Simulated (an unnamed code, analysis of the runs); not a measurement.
# linear Zr chain: one bond drawn out, part 4 of 5

Wanted: the passage from contact to tunnelling in a linear Zr chain.

unnamed code; DFT PBE, plane waves, PAW; relaxation of a chain's period (the session's first sound run).

So far, conductance of the junction (G₀): step 4 (transmission, stretch of the bond -0.2 Å) 4.58; step 5 (stretch of the bond 0.3 Å) 4.15; step 7 (stretch of the bond 0.7 Å) 2.24; step 8 (stretch of the bond 1.2 Å) 1.09; step 9 (stretch of the bond 1.8 Å) 0.872.

## 10. Landauer integrals

This step: Landauer integrals over the computed T(E), interpolated linearly between its energies (analysis of the runs above).

Numbers from this step:

- conductance at 300 K, interpolated from T(E): 0.8726 G₀
- thermopower at 300 K: -7.651 μV/K
- Lorenz number over L0: 1.012
- spin polarisation of the transmission: 6.194 %

T(E) held rigid; rough near sharp steps of T(E). The conductance at 300 K by shift of the leads' level:

| shift of the leads' level (eV) | conductance at 300 K (G₀) |
| --- | --- |
| -1.6 | 0.360 |
| -1.4 | 0.478 |
| -1.2 | 0.768 |
| -1.0 | 0.858 |
| -0.8 | 0.707 |
| -0.6 | 0.707 |
| -0.4 | 0.778 |
| -0.2 | 0.845 |
| 0.0 | 0.873 |
| 0.2 | 1.05 |
| 0.4 | 1.16 |
| 0.6 | 1.26 |
| 0.8 | 1.22 |
| 1.0 | 1.15 |
| 1.2 | 1.20 |
| 1.4 | 1.27 |
| 1.6 | 1.08 |

T(E) held rigid; rough near sharp steps of T(E). Table of thermopower at 300 K by shift of the leads' level:

shift of the leads' level (eV), thermopower at 300 K (μV/K) and a bar from the least value:
```
    -1.65        4.6 ##########################
    -1.55       -5.0 ###############
    -1.40      -19.1 
    -1.30      -18.0 #
    -1.20      -11.4 ########
    -1.10       -3.8 ################
    -0.95        5.5 ###########################
    -0.85        8.7 ##############################
    -0.75        3.6 ########################
    -0.65       -3.5 #################
    -0.50       -4.0 ################
    -0.40        0.6 #####################
    -0.30       -3.0 #################
    -0.15        3.7 #########################
    -0.05       -5.7 ##############
     0.05       -8.1 ############
     0.15       -5.6 ###############
     0.30       -3.8 #################
     0.40       -2.4 ##################
     0.50       -3.6 #################
     0.65       -0.1 #####################
     0.75        2.5 #######################
     0.85        2.7 ########################
     0.95        1.6 ######################
     1.10       -1.6 ###################
     1.20       -3.6 #################
     1.30       -2.6 ##################
     1.40        2.7 ########################
     1.55        6.6 ############################
     1.65        1.2 ######################
```

The two levels move by half the bias each and T(E) is held rigid. Table of current from the zero-bias T(E) by bias:

| bias (V) | current from the zero-bias T(E) (μA) |
| --- | --- |
| 0.000 | 0 |
| 0.100 | 6.77 |
| 0.200 | 13.6 |
| 0.300 | 20.6 |
| 0.400 | 27.9 |
| 0.500 | 35.2 |
| 0.600 | 42.5 |
| 0.700 | 49.9 |
| 0.800 | 57.3 |
| 0.900 | 64.9 |
| 1.000 | 72.5 |
| 1.100 | 80.1 |
| 1.200 | 87.8 |
| 1.300 | 95.4 |
| 1.400 | 103 |
| 1.500 | 110 |
| 1.600 | 118 |
| 1.700 | 125 |
| 1.800 | 133 |
| 1.900 | 141 |
| 2.000 | 148 |

The thermopower is -7.65 μV/K. The Lorenz ratio is 1.01, where the Wiedemann-Franz law gives 1. Moving the level by up to 0.1 eV either way gives -8.1 to -1.8 μV/K.

## 11. The open system, stretch of the bond 2.5 Å

This step: DFT PBE, plane waves, PAW; transmission of a junction in a chain (unnamed code).

The bond is now opened by 2.5 Å, the other bonds kept.

The cell differs from the one that the last finished run ended in (c 32.262 → 32.962 Å).

Contents of input.yaml:

```yaml
crystal:
  lattice:
    - [7.5, 0.0, 0.0]
    - [0.0, 7.5, 0.0]
    - [0.0, 0.0, 32.9623865926]
  atoms:
    - { symbol: Zr, position: [0.5, 0.5, 0.0], spin: 0.24 }
    - { symbol: Zr, position: [0.5, 0.5, 0.077012998], spin: 0.24 }
    - { symbol: Zr, position: [0.5, 0.5, 0.154025996], spin: 0.24 }
    - { symbol: Zr, position: [0.5, 0.5, 0.231038994], spin: 0.24 }
    - { symbol: Zr, position: [0.5, 0.5, 0.308051992], spin: 0.24 }
    - { symbol: Zr, position: [0.5, 0.5, 0.385064991], spin: 0.24 }
    - { symbol: Zr, position: [0.5, 0.5, 0.537922011], spin: 0.24 }
    - { symbol: Zr, position: [0.5, 0.5, 0.614935009], spin: 0.24 }
    - { symbol: Zr, position: [0.5, 0.5, 0.691948008], spin: 0.24 }
    - { symbol: Zr, position: [0.5, 0.5, 0.768961006], spin: 0.24 }
    - { symbol: Zr, position: [0.5, 0.5, 0.845974004], spin: 0.24 }
    - { symbol: Zr, position: [0.5, 0.5, 0.922987002], spin: 0.24 }
magnetization:
  spin_polarized: true
kpoints:
  mp_grid: { grid: [1, 1, 4] }
scf:
  occupations: { method: fermi_dirac, width: 0.05 }
hamiltonian:
  xc: pbe
output:
  transmission:
    e_range: [-2, 2]
    de: 0.035
    kmesh: [1, 1]
    reduced_basis: true
    leads: [[11, 0]]
  dos: { projected: true, e_range: [-4, 3] }
  write_potential: true
  write_density: true
  volumetric_format: npy
```

On the command line:

```console
$ dft run input.yaml --threads 4 --pin off --max-ram 8192MiB --backend cpu --events-out ev --progress --plain --runs-dir out
```

Numbers of over 12 decimals in the logs are rounded to 6 here.

What it wrote:

```text
[...]
Crystal: 12 atoms, lattice volume = 1854.134 Å³
Basis set: ecut = 420 eV, 36335 PW (Γ)
Bands: 89, of which v1, the nominal top of the filled ones, is band 72 counted from 1 (71 counted from 0)
Symmetry: 16 space group operations
[...]
k-points: 3 of 4
[...]
Starting moments: Σ|m| = 2.88 μB on 12 of 12 sites
[...]
filled         : 24.1 meV under the level at which it is neutral
    channels       : 6.000000e0 up, 4.000000e0 down
[...]
junction   : crystal 0 to crystal 0, -0.57 to 29.85 Å
    transmission   : 5.557802e-1 up, 1.007282e0 down
[...]
conductance    : 1.0761e14 S/m² at 300 K (1.0755e14 on every other energy)
[...]
resistance     : 7.4294e-3 Ω µm² beyond half of each lead's own
[key lines of the parts left out:]
SCF converged after 20 iterations
Magnetization: 8.7185 μB (76.3592 up, 67.6408 down)
Free energy (F): -50160.998596 eV
Fermi energy:    -0.783528 eV
```

Wall time 2.2 min (4 threads of AMD EPYC 7R43, shared host); peak memory 3.7 GiB; 7.9 min of CPU time.

The conductance is 0.781 G₀, with 6 spin-up and 4 spin-down channels open in the lead. The conductance is 0.90 times that of the last run that gave one. The lead's Hamiltonian steps by 185.7 meV, which the program calls too much for a lead. The largest term of the program's error estimate is 14 %.

## 12. The open system, stretch of the bond 3.3 Å

The bond is now opened by 3.3 Å, the other bonds kept.

The cell differs from the one that the last finished run ended in (c 32.962 → 33.762 Å).

input.yaml, the sections that differ from step 11:

```yaml
crystal:
  lattice:
    - [7.5, 0.0, 0.0]
    - [0.0, 7.5, 0.0]
    - [0.0, 0.0, 33.7623865926]
  atoms:
    - { symbol: Zr, position: [0.5, 0.5, 0.0], spin: 0.24 }
    - { symbol: Zr, position: [0.5, 0.5, 0.075188175], spin: 0.24 }
    - { symbol: Zr, position: [0.5, 0.5, 0.150376349], spin: 0.24 }
    - { symbol: Zr, position: [0.5, 0.5, 0.225564524], spin: 0.24 }
    - { symbol: Zr, position: [0.5, 0.5, 0.300752698], spin: 0.24 }
    - { symbol: Zr, position: [0.5, 0.5, 0.375940873], spin: 0.24 }
    - { symbol: Zr, position: [0.5, 0.5, 0.548870953], spin: 0.24 }
    - { symbol: Zr, position: [0.5, 0.5, 0.624059127], spin: 0.24 }
    - { symbol: Zr, position: [0.5, 0.5, 0.699247302], spin: 0.24 }
    - { symbol: Zr, position: [0.5, 0.5, 0.774435476], spin: 0.24 }
    - { symbol: Zr, position: [0.5, 0.5, 0.849623651], spin: 0.24 }
    - { symbol: Zr, position: [0.5, 0.5, 0.924811825], spin: 0.24 }
# magnetization, kpoints, scf, hamiltonian, output: as in step 11
```

What it wrote:

```text
[...]
Crystal: 12 atoms, lattice volume = 1899.134 Å³
Basis set: ecut = 420 eV, 37177 PW (Γ)
Bands: 89, of which v1, the nominal top of the filled ones, is band 72 counted from 1 (71 counted from 0)
Symmetry: 16 space group operations
[...]
k-points: 3 of 4
[...]
Starting moments: Σ|m| = 2.88 μB on 12 of 12 sites
[...]
filled         : 17.6 meV under the level at which it is neutral
    channels       : 6.000000e0 up, 4.000000e0 down
[...]
junction   : crystal 0 to crystal 0, -0.57 to 30.65 Å
    transmission   : 2.479544e-1 up, 6.152710e-1 down
[...]
conductance    : 5.8773e13 S/m² at 300 K (5.8789e13 on every other energy)
[...]
resistance     : 1.4956e-2 Ω µm² beyond half of each lead's own
[key lines of the parts left out:]
SCF converged after 42 iterations
Magnetization: 8.6004 μB (76.3002 up, 67.6998 down)
Free energy (F): -50160.849203 eV
Fermi energy:    -0.833613 eV
```

It took 2.3 min on 4 threads; peak memory 3.8 GiB.

Table of transmission by energy, zero at the Fermi level:

| energy (eV) | spin up | spin down |
| --- | --- | --- |
| -2.00 | 0.0216 | 0.00469 |
| -1.90 | 0.0403 | 0.00572 |
| -1.79 | 0.0526 | 0.00557 |
| -1.69 | 0.0534 | 0.00574 |
| -1.58 | 0.0520 | 0.00680 |
| -1.48 | 0.0565 | 0.00934 |
| -1.37 | 0.0723 | 0.0147 |
| -1.23 | 0.120 | 0.0304 |
| -1.12 | 0.161 | 0.0507 |
| -1.09 | 0.167 | 0.0579 |
| -1.02 | 0.159 | 0.0726 |
| -0.92 | 0.120 | 0.0904 |
| -0.81 | 0.0868 | 0.0896 |
| -0.70 | 0.0730 | 0.0895 |
| -0.60 | 0.0720 | 0.107 |
| -0.49 | 0.0796 | 0.156 |
| -0.39 | 0.0963 | 0.265 |
| -0.28 | 0.124 | 0.452 |
| -0.18 | 0.168 | 0.629 |
| -0.07 | 0.214 | 0.668 |
| -0.01 | 0.248 | 0.615 |
| 0.07 | 0.279 | 0.532 |
| 0.17 | 0.318 | 0.420 |
| 0.28 | 0.351 | 0.367 |
| 0.38 | 0.384 | 0.367 |
| 0.48 | 0.422 | 0.402 |
| 0.59 | 0.467 | 0.457 |
| 0.69 | 0.515 | 0.518 |
| 0.80 | 0.560 | 0.576 |
| 0.91 | 0.597 | 0.624 |
| 1.01 | 0.623 | 0.659 |
| 1.11 | 0.638 | 0.681 |
| 1.22 | 0.644 | 0.695 |
| 1.36 | 0.648 | 0.712 |
| 1.47 | 0.647 | 0.727 |
| 1.57 | 0.658 | 0.739 |
| 1.68 | 0.678 | 0.758 |
| 1.78 | 0.705 | 0.773 |
| 1.89 | 0.736 | 0.781 |
| 1.99 | 0.764 | 0.779 |

The conductance is 0.427 G₀, with 6 spin-up and 4 spin-down channels open in the lead. The conductance is 0.55 times that of the last run that gave one. The lead's Hamiltonian steps by 154.3 meV, which the program calls too much for a lead. The largest term of the program's error estimate is 45 %.

## 13. The open system, stretch of the bond 4.2 Å

The bond is now opened by 4.2 Å, the other bonds kept.

The cell differs from the one that the last finished run ended in (c 33.762 → 34.662 Å).

input.yaml, the sections that differ from step 12:

```yaml
crystal:
  lattice:
    - [7.5, 0.0, 0.0]
    - [0.0, 7.5, 0.0]
    - [0.0, 0.0, 34.6623865926]
  atoms:
    - { symbol: Zr, position: [0.5, 0.5, 0.0], spin: 0.24 }
    - { symbol: Zr, position: [0.5, 0.5, 0.073235933], spin: 0.24 }
    - { symbol: Zr, position: [0.5, 0.5, 0.146471866], spin: 0.24 }
    - { symbol: Zr, position: [0.5, 0.5, 0.219707798], spin: 0.24 }
    - { symbol: Zr, position: [0.5, 0.5, 0.292943731], spin: 0.24 }
    - { symbol: Zr, position: [0.5, 0.5, 0.366179664], spin: 0.24 }
    - { symbol: Zr, position: [0.5, 0.5, 0.560584403], spin: 0.24 }
    - { symbol: Zr, position: [0.5, 0.5, 0.633820336], spin: 0.24 }
    - { symbol: Zr, position: [0.5, 0.5, 0.707056269], spin: 0.24 }
    - { symbol: Zr, position: [0.5, 0.5, 0.780292202], spin: 0.24 }
    - { symbol: Zr, position: [0.5, 0.5, 0.853528134], spin: 0.24 }
    - { symbol: Zr, position: [0.5, 0.5, 0.926764067], spin: 0.24 }
# magnetization, kpoints, scf, hamiltonian, output: as in step 12
```

What it wrote:

```text
[...]
Crystal: 12 atoms, lattice volume = 1949.759 Å³
Basis set: ecut = 420 eV, 38227 PW (Γ)
Bands: 89, of which v1, the nominal top of the filled ones, is band 72 counted from 1 (71 counted from 0)
Symmetry: 16 space group operations
[...]
k-points: 3 of 4
[...]
Starting moments: Σ|m| = 2.88 μB on 12 of 12 sites
[...]
filled         : 12.3 meV under the level at which it is neutral
    channels       : 6.000000e0 up, 4.000000e0 down
[...]
junction   : crystal 0 to crystal 0, -0.57 to 31.55 Å
    transmission   : 7.023330e-2 up, 1.652078e-1 down
[...]
conductance    : 1.6019e13 S/m² at 300 K (1.6065e13 on every other energy)
[...]
resistance     : 6.0442e-2 Ω µm² beyond half of each lead's own
[key lines of the parts left out:]
SCF converged after 42 iterations
Magnetization: 8.6330 μB (76.3165 up, 67.6835 down)
Free energy (F): -50160.796138 eV
Fermi energy:    -0.882967 eV
```

Run time: 2.4 min. Hardware: 4 threads; peak memory 3.9 GiB.

The conductance is 0.116 G₀, with 6 spin-up and 4 spin-down channels open in the lead. The conductance is 0.27 times that of the last run that gave one. The lead's Hamiltonian steps by 139.2 meV, which the program calls too much for a lead. The largest term of the program's error estimate is 49 %.

## 14. Side by side

Times are for 4 threads of AMD EPYC 7R43, shared host. Results by setting:

| no. | stretch of the bond (Å) | conductance at 300 K (G₀) | time | memory (GiB) |
| --- | --- | --- | --- | --- |
| 1 | -0.2 | 4.580 | 94 s | 3.5 |
| 2 | 0.3 | 4.147 | 98 s | 3.5 |
| 3 | 0.7 | 2.235 | 1.8 min | 3.5 |
| 4 | 1.2 | 1.086 | 1.9 min | 3.6 |
| 5 | 1.8 | 0.8722 | 1.8 min | 3.6 |
| 6 | 2.5 | 0.7812 | 2.2 min | 3.7 |
| 7 | 3.3 | 0.4267 | 2.3 min | 3.8 |
| 8 | 4.2 | 0.1163 | 2.4 min | 3.9 |

The runs together, line spin up. The transmission, spin up by energy, zero at the Fermi level:

| energy (eV) | -0.2 | 0.3 | 1.2 | 1.8 | 3.3 | 4.2 |
| --- | --- | --- | --- | --- | --- | --- |
| -2.000 | 0.951 | 0.966 | 1.000 | 0.536 | 0.0216 | 0.00330 |
| -1.790 | 1.06 | 0.979 | 0.994 | 0.691 | 0.0526 | 0.00845 |
| -1.615 | 2.26 | 1.60 | 0.916 | 0.555 | 0.0521 | 0.00908 |
| -1.405 | 2.44 | 2.42 | 1.17 | 0.638 | 0.0655 | 0.0124 |
| -1.195 | 3.40 | 2.90 | 1.23 | 0.909 | 0.135 | 0.0273 |
| -0.985 | 3.62 | 3.19 | 1.33 | 0.880 | 0.148 | 0.0309 |
| -0.810 | 3.76 | 3.52 | 1.41 | 0.633 | 0.0868 | 0.0190 |
| -0.600 | 3.84 | 3.69 | 1.48 | 0.567 | 0.0720 | 0.0166 |
| -0.390 | 3.81 | 3.60 | 1.18 | 0.565 | 0.0963 | 0.0241 |
| -0.215 | 4.70 | 4.33 | 2.08 | 1.19 | 0.158 | 0.0408 |
| -0.005 | 5.36 | 4.61 | 1.29 | 0.917 | 0.248 | 0.0702 |
| 0.205 | 5.62 | 5.18 | 1.53 | 1.05 | 0.330 | 0.0997 |
| 0.415 | 5.72 | 5.34 | 1.70 | 1.10 | 0.396 | 0.131 |
| 0.485 | 5.73 | 5.30 | 1.51 | 1.08 | 0.422 | 0.144 |
| 0.590 | 5.70 | 5.17 | 1.48 | 1.09 | 0.467 | 0.169 |
| 0.800 | 5.51 | 4.79 | 1.59 | 1.14 | 0.560 | 0.229 |
| 1.010 | 5.36 | 4.59 | 1.42 | 1.11 | 0.623 | 0.283 |
| 1.185 | 5.31 | 4.64 | 1.41 | 1.09 | 0.643 | 0.313 |
| 1.325 | 5.42 | 4.83 | 1.81 | 1.15 | 0.648 | 0.330 |
| 1.395 | 5.37 | 4.46 | 1.33 | 1.06 | 0.646 | 0.339 |
| 1.605 | 3.19 | 2.60 | 1.12 | 1.02 | 0.663 | 0.380 |
| 1.815 | 2.71 | 2.33 | 1.11 | 1.02 | 0.715 | 0.451 |

## 15. Fit

This step: exponential fit of the tunnelling conductance (analysis of the runs above).

A straight line through the logarithm tests for exponential decay.

Table of conductance of the junction by stretch of one bond:

| stretch of one bond (Å) | conductance of the junction (G₀) |
| --- | --- |
| 1.800 | 0.872 |
| 2.500 | 0.781 |
| 3.300 | 0.427 |
| 4.200 | 0.116 |

Least-squares line through the logarithm of the conductance of the junction (ln values against stretch of one bond). The fit:

| slope | intercept | r.m.s. residual | points |
| --- | --- | --- | --- |
| -0.8471 | 1.652 | 0.2565 | 4 |

By hand, from the two widest gaps: β = ln(0.427 / 0.116) / 0.9 Å = 1.44 per Å. With G ∝ exp(−2κd), κ = 0.722 Å⁻¹, and a flat barrier of ħ²κ²/2m = 3.81 eV·Å² × κ² = 1.99 eV would give it.

(Part 4 of 5 ends here.)

[Logs are printed without paths, hosts, clocks, repeated set-up lines and the standing remarks that a program may print on its own settings, such as how far it seeks lower states.]

[Hosts, paths, dates, database ids (printed as entryN), source tags and the programs' standing remarks are cut or masked in the printed files.]
